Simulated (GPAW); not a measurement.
Entries from a set of simulations; values are calculated unless marked as measured.

```cif
data_pt
_symmetry_space_group_name_H-M 'P 1'
_symmetry_Int_Tables_number 1
_cell_length_a 2.7719
_cell_length_b 2.7719
_cell_length_c 27.5793
_cell_angle_alpha 90.000
_cell_angle_beta 90.000
_cell_angle_gamma 60.000
_cell_volume 183.51
loop_
_atom_site_label
_atom_site_type_symbol
_atom_site_fract_x
_atom_site_fract_y
_atom_site_fract_z
_atom_site_occupancy
Pt1 Pt 0.00000 0.00000 0.25381 1
Pt2 Pt 0.33333 0.33333 0.33588 1
Pt3 Pt 0.66667 0.66667 0.41794 1
Pt4 Pt 0.00000 0.00000 0.50215 1
Pt5 Pt 0.33333 0.33333 0.58640 1
Pt6 Pt 0.66667 0.66667 0.67051 1
Pt7 Pt 0.00000 0.00000 0.75564 1
_calc_subject 'A 7-layer slab of Pt(111): simulated STM images'
_calc_method 'GPAW, PAW setups; slab in vacuum (and 1 further level or step)'
_calc_program 'GPAW 26.7.0'
_calc_settings_of_one_run 'mode pw, cutoff 400 eV, PBE, k mesh (13, 13), fermi-dirac smearing, smearing width 0.1 eV, nbands 160, dipole on, probe 4.8 Å, height 3 Å, STM (-1.5, 2) V'
_calc_cost '3 runs, 1.8 h in all on 1 thread of Arm Neoverse V1, shared host (the runs of this entry)'
_calc_notes 'The images are of Tersoff-Hamann type: an s-wave tip, no tip-sample forces, heights closer than in a microscope. The in-plane lattice was kept as typed, which isn’t the functional’s own and leaves some strain; spin-orbit coupling and temperature are left out.'
_calc_work_function_upper_and_lower_face '5.682 and 5.632 eV'
_calc_dipole_along_the_normal '-0.00173 e Å'
_calc_corrugation_at_minus_1p5_v '0.111 Å'
_calc_corrugation_at_2_v '0.0828 Å'
```

[Logs are printed without paths, hosts, clocks, repeated set-up lines and the standing remarks that a program may print on its own settings, such as how far it seeks lower states.]

[Hosts, paths, dates, database ids (printed as entryN), source tags and the programs' standing remarks are cut or masked in the printed files.]
